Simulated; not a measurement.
# BP/GaN: band offsets and transmission through a thin layer, part 4 of 6

Aim: the band alignment of BP/GaN and what a thin layer of the second crystal passes. The lead is BP zinc blende(111) and the layer set into it GaN zinc blende(111), on a common net of side 3.217 Å (+0.0 % and +0.0 % against typed lattice constants near PBE's). Layer spacings come from each crystal relaxed along the normal on that net, and the joins take bond lengths estimated from both crystals. The first steps treat the bulk crystals alone. r2SCAN has lattice constants of its own, so the true strain differs.

r2SCAN DFT, plane waves, PAW files (the session's first sound run).

So far. Step 6 (T(E) of the stack, stack BP 14 / GaN 4, barrier …): At the listed wavevectors the lead's channels close after -0.12 eV and open again at +1.38 eV (grid energies). At +1.58 eV, 0.2 eV over the upper of these grid energies, the mean transmission is 0.17, and at -0.32 eV it is 0.073. In the worse lead the potential repeats within 53 meV, which the program flags as too much for a lead, so a field runs through the lead, as a polar stacking gives, or the lead is short.

## Step 8: T(E) of the stack, stack BP 14 / GaN 10, barrier thickness 13.3 Å

Level of this step: r2SCAN DFT, plane waves, PAW files; ballistic transmission by layer matching, the first crystal as both leads.

System of this step: BP (14) / GaN (10). The cell holds 24 atoms: 7 P, 7 B, 5 N and 5 Ga. Its edges and angles: a = 3.217 Å, b = 3.217 Å, c = 31.246 Å, α = 90.0°, β = 90.0°, γ = 120.0°. Regions: 0: BP, 14 atoms (7 P and 7 B); 1: GaN, 10 atoms (5 N and 5 Ga). The structure's axis is c.

A thicker layer on the same net, with the same lead.

Contents of input.yaml:

```yaml
crystal:
  lattice:
    - [3.217, 0.0, 0.0]
    - [-1.6085, 2.786003724, 0.0]
    - [0.0, 0.0, 31.2455463754]
  atoms:
    - { symbol: P, position: [0.0, 0.0, 0.0] }
    - { symbol: B, position: [0.3333333333, 0.6666666667, 0.0208955603] }
    - { symbol: P, position: [0.3333333333, 0.6666666667, 0.0837803832] }
    - { symbol: B, position: [0.6666666667, 0.3333333333, 0.1046759435] }
    - { symbol: P, position: [0.6666666667, 0.3333333333, 0.1675607665] }
    - { symbol: B, position: [0.0, 0.0, 0.1884563268] }
    - { symbol: P, position: [0.0, 0.0, 0.2513411497] }
    - { symbol: B, position: [0.3333333333, 0.6666666667, 0.27223671] }
    - { symbol: P, position: [0.3333333333, 0.6666666667, 0.3351215329] }
    - { symbol: B, position: [0.6666666667, 0.3333333333, 0.3560170932] }
    - { symbol: P, position: [0.6666666667, 0.3333333333, 0.4189019162] }
    - { symbol: B, position: [0.0, 0.0, 0.4397974764] }
    - { symbol: P, position: [0.0, 0.0, 0.5026822994] }
    - { symbol: B, position: [0.3333333333, 0.6666666667, 0.5235778597] }
    - { symbol: "N", position: [0.3333333333, 0.6666666667, 0.5743825472] }
    - { symbol: Ga, position: [0.6666666667, 0.3333333333, 0.5946820834] }
    - { symbol: "N", position: [0.6666666667, 0.3333333333, 0.6570900106] }
    - { symbol: Ga, position: [0.0, 0.0, 0.6773895468] }
    - { symbol: "N", position: [0.0, 0.0, 0.7397974741] }
    - { symbol: Ga, position: [0.3333333333, 0.6666666667, 0.7600970103] }
    - { symbol: "N", position: [0.3333333333, 0.6666666667, 0.8225049376] }
    - { symbol: Ga, position: [0.6666666667, 0.3333333333, 0.8428044738] }
    - { symbol: "N", position: [0.6666666667, 0.3333333333, 0.9052124011] }
    - { symbol: Ga, position: [0.0, 0.0, 0.9255119373] }
kpoints:
  mp_grid: { grid: [12, 12, 1] }
scf:
  occupations: { method: fixed }
  max_iter: 120
hamiltonian:
  xc: r2scan
output:
  eigenvalues: true
  transmission:
    leads: [[6, 8]]
    kpoints: [[0.0, 0.0], [0.0, 0.4141]]
    e_range: [-1.5, 3.4]
    de: 0.06
  write_potential: true
  write_density: true
  volumetric_format: npy
```

Launch:

```console
dft run input.yaml --threads 4 --pin off --max-ram 10240MiB --backend cpu --events-out ev --progress --plain --runs-dir out
```

Numbers of over 12 decimals in the logs are rounded to 6 here.

Output:

```text
[...]
Crystal: 24 atoms, lattice volume = 280.041 Å³
Basis set: ecut = 500 eV, 7079 PW (Γ), exchange–correlation on 96×96×960 points (64 copies of the dense FFT grid, shifted against one another)
Bands: 97, of which v1, the nominal top of the filled ones, is band 73 counted from 1 (72 counted from 0)
Symmetry: 6 space group operations
[...]
k-points: 19 of 144 (time reversal used)
[...]
k-point 18: bands = [... 69 lower, 6.4851, 6.6966, 6.7550, 6.9484, 12.8958, 12.9980, 13.1572, 13.6296, ... 20 higher]
--- Transmission ---
  basis      : 91 plane waves across, 43 finite elements along
  points     : 2, as listed
[...]
channels       : 0.000000e0 a spin
[...]
slowest decay  : 0.1158 /Å at (0.0000, 0.0000)
  junction   : crystal 0 to crystal 0, 9.82 to 38.44 Å
    transmission   : 0.000000e0 a spin
[...]
[key lines of the parts left out:]
SCF converged after 8 iterations
Free energy (F): -27298.415465 eV
Fermi energy:    9.981246 eV
```

The job ended after 43 s (4 threads of Arm Neoverse V2, shared host; peak memory 1.6 GiB).

At the listed wavevectors the lead's channels close after -0.06 eV and open again at +1.38 eV (grid energies). At +1.58 eV, 0.2 eV over the upper of these grid energies, the mean transmission is 0.0067, and at -0.26 eV it is 0.0082. In the worse lead the potential repeats within 33 meV, which the program flags as too much for a lead, so a field runs through the lead, as a polar stacking gives, or the lead is short.

## Step 9: Transmission through the layer, stack BP 14 / GaN 12, barrier thickness 15.88 Å

System of this step: BP (14) / GaN (12). The cell holds 26 atoms: 7 P, 7 B, 6 N and 6 Ga. Its edges and angles: a = 3.217 Å, b = 3.217 Å, c = 33.881 Å, α = 92.7°, β = 87.3°, γ = 120.0°. Regions: 0: BP, 14 atoms (7 P and 7 B); 1: GaN, 12 atoms (6 N and 6 Ga). The structure's axis is c.

A thicker layer on the same net, with the same lead.

Contents of input.yaml:

```yaml
crystal:
  lattice:
    - [3.217, 0.0, 0.0]
    - [-1.6085, 2.786003724, 0.0]
    - [1.6085, -0.928667908, 33.829786261]
  atoms:
    - { symbol: P, position: [0.0, 0.0, 0.0] }
    - { symbol: B, position: [0.3269002136, 0.6730997864, 0.0192993592] }
    - { symbol: P, position: [0.3075398523, 0.6924601477, 0.0773804431] }
    - { symbol: B, position: [0.6344400659, 0.3655599341, 0.0966798023] }
    - { symbol: P, position: [0.6150797046, 0.3849202954, 0.1547608861] }
    - { symbol: B, position: [-0.0580200818, 0.0580200818, 0.1740602454] }
    - { symbol: P, position: [-0.0773804431, 0.0773804431, 0.2321413292] }
    - { symbol: B, position: [0.2495197705, 0.7504802295, 0.2514406884] }
    - { symbol: P, position: [0.2301594092, 0.7698405908, 0.3095217723] }
    - { symbol: B, position: [0.5570596228, 0.4429403772, 0.3288211315] }
    - { symbol: P, position: [0.5376992616, 0.4623007384, 0.3869022153] }
    - { symbol: B, position: [-0.1354005249, 0.1354005249, 0.4062015746] }
    - { symbol: P, position: [-0.1547608861, 0.1547608861, 0.4642826584] }
    - { symbol: B, position: [0.1721393275, 0.8278606725, 0.4835820176] }
    - { symbol: "N", position: [0.1564980796, 0.8435019204, 0.5305057613] }
    - { symbol: Ga, position: [0.4835817912, 0.5164182088, 0.5492546264] }
    - { symbol: "N", position: [0.4643682519, 0.5356317481, 0.6068952444] }
    - { symbol: Ga, position: [-0.2085480365, 0.2085480365, 0.6256441095] }
    - { symbol: "N", position: [-0.2277615758, 0.2277615758, 0.6832847275] }
    - { symbol: Ga, position: [0.0993221358, 0.9006778642, 0.7020335926] }
    - { symbol: "N", position: [0.0801085965, 0.9198914035, 0.7596742106] }
    - { symbol: Ga, position: [0.4071923081, 0.5928076919, 0.7784230757] }
    - { symbol: "N", position: [0.3879787688, 0.6120212312, 0.8360636937] }
    - { symbol: Ga, position: [-0.2849375196, 0.2849375196, 0.8548125588] }
    - { symbol: "N", position: [-0.3041510589, 0.3041510589, 0.9124531768] }
    - { symbol: Ga, position: [0.0229326527, 0.9770673473, 0.9312020419] }
kpoints:
  mp_grid: { grid: [12, 12, 1] }
scf:
  occupations: { method: fixed }
  max_iter: 120
hamiltonian:
  xc: r2scan
output:
  eigenvalues: true
  dos: { projected: true, e_range: [-5, 7], de: 0.05 }
  transmission:
    leads: [[6, 8]]
    kpoints: [[0.0, 0.0], [0.0, 0.4141]]
    e_range: [-1.5, 3.4]
    de: 0.06
  write_potential: true
  write_density: true
  volumetric_format: npy
checkpoint:
  write: b12.run
  compress: false
  write_wavefunctions: false
```

Output:

```text
[...]
Crystal: 26 atoms, lattice volume = 303.202 Å³
Basis set: ecut = 500 eV, 7659 PW (Γ), exchange–correlation on 96×96×1000 points (64 copies of the dense FFT grid, shifted against one another)
Bands: 108, of which v1, the nominal top of the filled ones, is band 82 counted from 1 (81 counted from 0)
Symmetry: 2 space group operations
k-points: 43 of 144 (time reversal used)
[...]
k-point 42: bands = [... 78 lower, 7.5446, 7.8431, 7.9667, 8.2122, 11.5870, 11.7405, 11.9034, 12.1017, ... 22 higher]
--- Transmission ---
  basis      : 91 plane waves across, 47 finite elements along
  points     : 2, as listed
[...]
channels       : 0.000000e0 a spin
[...]
slowest decay  : 0.1075 /Å at (0.0000, 0.0000)
  junction   : crystal 0 to crystal 0, 9.82 to 41.03 Å
    transmission   : 0.000000e0 a spin
[...]
[key lines of the parts left out:]
SCF converged after 9 iterations
Free energy (F): -31474.780088 eV
Fermi energy:    10.047165 eV
```

Wall time 2.1 min (4 threads); peak memory 2.3 GiB.

At the listed wavevectors the lead's channels close after -0.06 eV and open again at +1.38 eV (grid energies). At +1.58 eV, 0.2 eV over the upper of these grid energies, the mean transmission is 0.0019, and at -0.26 eV it is 0.0045. In the worse lead the potential repeats within 28 meV, which the program flags as too much for a lead, so a field runs through the lead, as a polar stacking gives, or the lead is short.

## Step 10: Comparing the runs

Times are for 4 threads of Arm Neoverse V2, shared host. The runs compared:

```
no.  barrier thickness (Å)  potential step in the lower lead (meV)     time  memory (GiB)
  1                   5.55                                    52.6     21 s           1.1
  2                   8.13                                    45.3     55 s           1.5
  3                   13.3                                    33.1     43 s           1.6
  4                  15.88                                    28.5  2.1 min           2.3
```

The runs together. The transmission, mean over the listed wavevectors by energy, zero at the highest filled level on the SCF mesh:

```
energy (eV)    5.55     8.13     13.3    15.88
      -1.50   0.245    0.152   0.0572   0.0358
      -1.32   0.239    0.143   0.0463   0.0262
      -1.14   0.230    0.132   0.0384   0.0203
      -0.90   0.205    0.113   0.0301   0.0151
      -0.72   0.175   0.0922   0.0241   0.0120
      -0.54   0.134   0.0676   0.0179  0.00912
      -0.36  0.0842   0.0414   0.0116  0.00620
      -0.12  0.0145  0.00842  0.00329  0.00203
       0.00       0        0        0        0
       0.06       0        0        0        0
       0.24       0        0        0        0
       0.42       0        0        0        0
       0.66       0        0        0        0
       0.84       0        0        0        0
       1.02       0        0        0        0
       1.20       0        0        0        0
       1.44   0.105   0.0312  0.00168   3.6e-4
       1.62   0.183   0.0833  0.00879  0.00253
       1.68   0.183   0.0906   0.0109  0.00330
       1.80   0.117   0.0611  0.00849  0.00283
       1.98  0.0925   0.0572   0.0103  0.00410
       2.22   0.418    0.388    0.319    0.313
       2.40   0.332    0.245    0.176    0.207
       2.58   0.325    0.263    0.342    0.483
       2.76   0.318    0.287    0.495    0.402
       3.00   0.303    0.327    0.405    0.292
       3.18   0.279    0.366    0.314    0.321
       3.36   0.237    0.452    0.254    0.461
```

## Step 11: Band offsets

This step: Band offsets by the line-up of averaged potentials, r2SCAN DFT, plane waves, PAW files.

The middles of both crystals in the thickest stack are taken as bulk-like. The averaged potential there ties each bulk run's band edges to one scale.

Contents of align.yaml:

```yaml
offset:
  left: { bulk: { run: BP.run }, window: [5.701, 10.937], period: 2.6178 }
  right: { bulk: { run: GaN.run }, window: [22.658, 27.827], period: 2.5842 }
  interface: { run: b12.run, axis: 3 }
```

Launch:

```console
dft align-bands align.yaml -- --threads 4 --pin off
```

Output:

```text
valence offset -1.677 eV, conduction offset -1.100 eV (right less left)
  left: levels by r2scan on the potential of r2scan; from 5.70 to 10.94 Å its average varies by 0.0539 eV and climbs by +0.0539; the bulk's density to 0.00 %
  right: levels by r2scan on the potential of r2scan; from 22.66 to 27.83 Å its average varies by 0.1293 eV and climbs by +0.1293; the bulk's density to 0.00 %
  line-up +1.6004 eV
  of the cell's run: the potential's macroscopic average varies by 0.0539 eV from 5.701 to 10.937 Å, more than 0.03 eV: the crystal is too thin there to have an interior, or the window reaches out of it, or the period is not the layers'; the potential's macroscopic average varies by 0.1293 eV from 22.658 to 27.827 Å, more than 0.03 eV: the crystal is too thin there to have an interior, or the window reaches out of it, or the period is not the layers'
```

It took 0.08 s on 4 threads.

This step gave:

- valence-band offset: -1.677 eV
- conduction-band offset: -1.100 eV
- line-up of the mean potentials: 1.600 eV
- climb of the potential across the left window: 0.05390 eV
- climb of the potential across the right window: 0.1293 eV

The valence offset is -1.68 eV. The program warns that the averaged potential varies by up to 0.13 eV inside a window, over its limit of 0.03 eV, so these middles are not quite bulk-like. By hand: the valence edge lies +7.324 eV from the mean potential in the first crystal and +4.047 eV in the second, and the means differ by +1.600 eV across the join, so the offset is (+4.047) − (+7.324) + (+1.600) = -1.677 eV.

## Step 12: The alignment as a diagram

This step: Band alignment, r2SCAN DFT, plane waves, PAW files.

No new run: the edges on one scale.

Band alignment, in eV, zero at the valence edge of the left side:

```
              conduction bottom  valence top
 BP (r2SCAN)               1.40         0.00
GaN (r2SCAN)               0.30        -1.68
```

[end of part 4 of 6]

[Logs are printed without paths, hosts, clocks, repeated set-up lines and the standing remarks that a program may print on its own settings, such as how far it seeks lower states.]

[Hosts, paths, dates, database ids (printed as entryN), source tags and the programs' standing remarks are cut or masked in the printed files.]
